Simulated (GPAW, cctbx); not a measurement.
## Bonding in NbRh3 as X-rays see it

Question: by how much does bonding change the X-ray structure factors of NbRh3, how firmly does DFT give the change, and what does a routine refinement make of it?

The structure was built from the Cu3Au structure type, with a starting volume within about 10 % of a database entry's, and then relaxed; it need not be the stable form. All numbers below are calculated.

## 1. Relax the structure

The density hangs on the geometry, so cell and atoms are relaxed first, with the symmetry held. The cutoff is set higher than for the density because stress converges slowly with plane waves.

Settings: GPAW 26.7.0, PBE, 570 eV, 5×5×5 k-points, Fermi–Dirac width 0.1 eV, BFGS to 0.03 eV/Å.

```text
cell
1.0
     3.731616500    0.000000000    0.000000000
     0.000000000    3.731616500    0.000000000
     0.000000000    0.000000000    3.731616500
Nb Rh
1 3
Direct
0.000000000 0.000000000 0.000000000
0.000000000 0.500000000 0.500000000
0.500000000 0.000000000 0.500000000
0.500000000 0.500000000 0.000000000
```

```console
$ OMP_NUM_THREADS=1 mpirun -n 4 gpaw python run.py > gpaw.log
```

```text
BFGS:    0      -33.564507        3.610264
BFGS:    1      -34.029263        2.407548
BFGS:    2      -34.445229        0.341119
BFGS:    3      -34.455180        0.040950
BFGS:    4      -34.455340        0.000930
cell  3.8977 3.8977 3.8977  90.00 90.00 90.00
volume 59.214 A^3, largest force 0.000 eV/A, largest stress 0.01 GPa
```

The cell moved far, while the k-mesh and basis were chosen for the start, so the final shape may be somewhat biased.

After 4 steps the volume has changed by +14.0 % and the energy by -0.891 eV; the largest stress left is 0.01 GPa. It took 50 s on 4 cores of Arm Neoverse N1 (shared host), peak memory 0.79 GiB.

Relaxed structure: Pm-3m (no. 221), a = 3.8977 Å, b = 3.8977 Å, c = 3.8977 Å, α = 90.00°, β = 90.00°, γ = 90.00°.

| atom | mult. | x | y | z |
| --- | --- | --- | --- | --- |
| Rh1 | 3 | 0 | 1/2 | 1/2 |
| Nb1 | 1 | 0 | 0 | 0 |

## 2. Density and charge transfer

X-rays see the whole electron density, so the PAW density is rebuilt with its core regions. Subtracting spherical free atoms from the same code cancels the cores and leaves the deformation density Δρ, the part due to bonding.

Settings: PBE, 450 eV, 6×6×6 k-points, Fermi–Dirac width 0.1 eV; primitive cell of 4 atoms.

```console
$ OMP_NUM_THREADS=1 mpirun -n 4 gpaw python run.py > gpaw.log
```

```text
|iter:   1|       0s |  -37.137875 | +0.20 |       |
|iter:   2|       1s |  -36.636107 | -1.82 | -1.07 |
|iter:   3|       2s |  -35.871755 | -0.65 | -1.11 |
...
|iter:  10|       7s |  -34.389530c| -6.26 | -4.18c|
|iter:  11|       8s |  -34.389532c| -7.10 | -4.54c|
|iter:  12|       9s |  -34.389532c| -7.80c| -5.25c|
```

```text
grid (40, 40, 40)  electrons 176.000  moved by bonding 1.406 e
deformation density beyond 0.5 A of the nuclei: max 0.198, min -0.278 e/A^3
atom        x       y       z   Voronoi charge  moment
Rh1    0.0000  0.5000  0.5000     -0.110       0.00
Rh2    0.5000  0.0000  0.5000     -0.110       0.00
Rh3    0.5000  0.5000  0.0000     -0.110       0.00
Nb4    0.0000  0.0000  0.0000      0.330       0.00
mean inner potential of superposed free atoms 30.656 V
total magnetic moment 0.000 muB
```

Deformation density in a plane through the shortest contact of the Rh atom at the origin, in 0.01 e/Å³ (clipped at ±99); x from -1.6 to 4.4 Å, y from 2.4 down to -2.4 Å:

```text
  4   4  -5  -7   .  26  -2   3   3  -2  26   .  -7  -5   4   4
  4   4   1  -4 -14  -1   0   2   2   0  -1 -14  -4   1   4   4
  3   3   4   4   2   2   2   1   1   2   2   2   4   4   3   3
  3   3   4   4   3   3   2   1   1   2   3   3   4   4   3   3
  4   4   2  -4 -12  -2   0   2   2   0  -2 -12  -4   2   4   4
  4   4  -4  -7   .  23  -1   3   3  -1  23   .  -7  -4   4   4
  2   3 -11   .   .   . -12   3   3 -12   .   .   . -11   3   2
  2   3  -2  21   .  -7  -4   4   4  -4  -7   .  21  -2   3   2
  2   2   0  -2 -11  -4   2   4   4   2  -4 -11  -2   0   2   2
  1   1   2   3   3   4   4   3   3   4   4   3   3   2   1   1
  1   1   2   2   2   4   4   3   3   4   4   2   2   2   1   1
  2   2   0  -1 -14  -5   1   4   4   1  -5 -14  -1   0   2   2
  2   3  -2  23   .  -7  -5   4   4  -5  -7   .  23  -2   3   2
```

Atoms in or within 0.15 Å of the plane: Rh (0.0, 0.0), Rh (2.8, 0.0) Å. Dots mark points within about 0.45 Å of a nucleus; large values next to them are atomic features.

Rh gains most (-0.11 e) and Nb loses most (+0.33 e), as electronegativity suggests. Along the shortest contact from the Rh atom at the map's origin, Rh–Rh at 2.76 Å, Δρ is +0.05 e/Å³ at the midpoint: little piles up between the atoms. At the midpoints of other shortest contacts it is +0.05 (Rh–Nb, 2.76 Å) e/Å³. Point values carry grid noise of about 0.01 e/Å³. The run needed 12 iterations, 19 s.

## 3. Structure factors

The Fourier components of Δρ, added to those of the free atoms, give the static X-ray structure factors; the Mott–Bethe relation turns them into the Fourier components V of the potential that fast electrons feel.

```text
static structure factors of the conventional cell: F in electrons, V (Mott-Bethe) in volts
   h  k  l      d  |F| table  |F| free   |F| DFT   change   |V| free  |V| DFT  change %
   0  1  0  3.8977     4.200     4.190     4.338    0.148     0.224    0.398     77.9
   0  1  1  2.7561     3.934     3.891     4.055    0.164     0.064    0.032    -49.4
   1  1  1  2.2503   135.647   135.466   134.698   -0.768    15.889   16.190      1.9
   0  2  0  1.9489   128.342   128.217   127.557   -0.661    14.048   14.242      1.4
   0  2  1  1.7431     3.058     3.051     3.021   -0.030     0.223    0.230      3.2
   1  2  1  1.5912     2.859     2.847     2.707   -0.139     0.226    0.253     12.1
   0  2  2  1.3780   108.786   108.907   108.969    0.061     9.862    9.853     -0.1
   1  2  2  1.2992     2.400     2.383     2.219   -0.164     0.211    0.233     10.1
   0  3  0  1.2992     2.400     2.383     2.304   -0.079     0.211    0.222      4.9
   0  3  1  1.2326     2.277     2.266     2.243   -0.023     0.204    0.207      1.3
   1  3  1  1.1752    99.626    99.822    99.987    0.165     8.144    8.126     -0.2
   2  2  2  1.1252    97.189    97.387    97.541    0.154     7.704    7.689     -0.2
   0  3  2  1.0810     1.980     1.998     2.013    0.015     0.181    0.180     -0.8
   1  3  2  1.0417     1.903     1.931     1.952    0.021     0.174    0.172     -1.0
```

The largest X-ray change is -0.77 e on 111, 0.6 % of |F|. For electrons V goes as (Z − F)/g², so a change of F counts against Z − F, which is small at low angle and wherever the atoms' terms cancel: |V| of 010 moves by +77.9 % (0.22 to 0.40 V) against +3.5 % in |F|. The tabulated Hartree–Fock atoms differ from the free DFT atoms by up to 0.20 e, so the choice of reference atom matters too.

## 4. The functional ladder

The same geometry is run with other functionals, to see whether the bonding signal is larger than the spread between approximations. Free atoms are LDA for LDA and PBE otherwise. Any other changed setting is in the row's label.

| run | ΔF 111 (e) | ΔF 020 (e) | ΔF 131 (e) | q(Rh) (e) | moved (e) | time |
| --- | --- | --- | --- | --- | --- | --- |
| PBE | -0.768 | -0.661 | +0.165 | -0.110 | 1.406 | 19 s |
| LDA | -0.757 | -0.668 | +0.150 | -0.109 | 1.374 | 17 s |
| RPBE | -0.752 | -0.643 | +0.156 | -0.111 | 1.386 | 19 s |

At the base's settings ΔF(111) spans -0.768 to -0.752 e, a spread of 2 % of the PBE value; over the three listed reflections the spread is at most 9 %, so sign and size hold across the functionals. Times are from shared hosts.

## 5. Refining ordinary atoms against data with bonding

Routine crystallography fits spherical atoms. To see the bias, intensities are simulated from tabulated atoms plus the DFT change ΔF, so that bonding alone can misfit (1934 reflections of the full sphere, merged to the counts below, to 0.5 Å, 0.5 % proportional noise plus counting noise, assumed isotropic U as listed, Δρ smeared by the mean U) and refined with cctbx over different ranges.

```csv
range,data,R1,GooF,U Rh1 (true 0.0054),U Nb1 (true 0.0056),largest shift (Å),"Δρ max, min (e/Å³)"
all data,74,0.0036,1.40,0.0054,0.0056,0.0000,"0.36, -0.34"
"low resolution, d > 0.84",22,0.0036,1.80,0.0052,0.0054,0.0000,"0.11, -0.17"
"high order, d < 0.75",44,0.0033,1.06,0.0054,0.0057,0.0000,"0.37, -0.19"
"occupancies free, d > 0.7",33,0.0036,1.63,0.0053,0.0055,0.0000,"0.12, -0.22"
```

With all data GooF is 1.40, so the misfit of spherical atoms stands above the noise; the top residual peak lies 1.95 Å from Rh and 1.95 Å from Rh. No U is off by more than 3 s.u. at low resolution. Symmetry fixes every coordinate, so the shifts are zero by construction. With Rh1 held at 1 and the scale free, the other occupancies refine to Nb1 1.000(0.002), within three s.u. of full.

## 6. Answer

Bonding moves 1.41 e in the primitive cell of NbRh3 and changes the structure factors of the conventional cell in the table above by at most 0.77 e (111, 0.6 %), and among reflections above 2 % of the strongest by up to 4.9 % (121). The shortest bond, Rh–Rh, has Δρ = +0.05 e/Å³ at its midpoint. At the base's settings ΔF(111) spans -0.768 to -0.752 e, a spread of 2 % of the PBE value; over the three listed reflections the spread is at most 9 %, so sign and size hold across the functionals. With all data GooF is 1.40, so the misfit of spherical atoms stands above the noise. Limits: static density, frozen cores, no spin–orbit coupling.

[Outputs are excerpts: Python notices, other lines and further rows are left out; steps that failed or that the build refused (PBEsol, TPSS) are not shown.]

[Logs are printed without paths, hosts, clocks, repeated set-up lines and the standing remarks that a program may print on its own settings, such as how far it seeks lower states.]
